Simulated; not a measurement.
## 2H-WSSe bilayer, 2H (AA'): gap against applied field, fitted and tested on a withheld row

System: 2H-WSSe bilayer, 2H (AA'), 2 Se, 2 W and 2 S in the cell. Cell as run: a = 3.218, b = 3.218, c = 27.501 Å, angles 90.0, 90.0, 120.0°, 6 atoms. From the study “2H-WSSe bilayer (2H stacking) in a perpendicular field”.

Method: plane-wave DFT, PBE-D3(BJ), built-in PAW; response to a field along the normal, atoms held. Semilocal functionals give gaps that are too small, and excitons are not included. Spin-orbit coupling is left out, which matters for the bands of elements this heavy.

The smaller of the gaps on the path and on the k-mesh, counted as 0 under 0.03 eV.

Computed values, one withheld:

```csv
applied field (V/Å),gap (eV)
-0.2,1.1254
-0.1,1.0706
0,1.0095
0.1,0.9430
0.2,?
0.35,0.7604
```

Q: Fit the rows given and predict the gap at applied field = 0.2 V/Å.

**Law.** A field shifts band edges to first order where they sit on different layers and to second order through mixing, so the gap is fitted as a parabola in the field. In symbols, E_g = c0 + c1 F + c2 F², with gap in eV.

**Fit.** Least squares on 5 rows gives c0 = 1.00913, c1 = -0.630123 and c2 = -0.231468.

```csv
applied field (V/Å),computed,fit,computed − fit
-0.2,1.1254,1.12590,-0.00050
-0.1,1.0706,1.06983,0.00077
0,1.0095,1.00913,0.00037
0.1,0.9430,0.94380,-0.00080
0.35,0.7604,0.76023,0.00017
```

The linear term is -0.63 eV per V/Å and the quadratic one -0.231 eV per (V/Å)².

**Prediction.** At applied field = 0.2 V/Å the law predicts 0.87385 eV. The computed value is 0.8724 eV, 0.00145 below the prediction (0.2 % of it). The row lies between fitted rows, so this is an interpolation. The miss is 2.5 times the rms residual of the fit, 0.00057.

Wall times in the study that this comes from, which may hold more runs than are used here (PBE-D3(BJ), WSeS, 6 atoms, k-mesh 18×18×1, cutoff 420 eV), all on 4 threads of Arm Neoverse V2, shared host:

| run | runs | wall time |
| --- | --- | --- |
| SCF, bands and DOS | 2 | 28 to 30 s each |
| SCF and bands | 4 | 17 to 19 s each |

[Logs are printed without paths, hosts, clocks, repeated set-up lines and the standing remarks that a program may print on its own settings, such as how far it seeks lower states.]

[Hosts, paths, dates, database ids (printed as entryN), source tags and the programs' standing remarks are cut or masked in the printed files.]

[Maps of the electrostatic potential energy from the program leave out the sawtooth potential of an applied field or a dipole correction, so their vacuum need not be flat; planar profiles and work functions include it.]
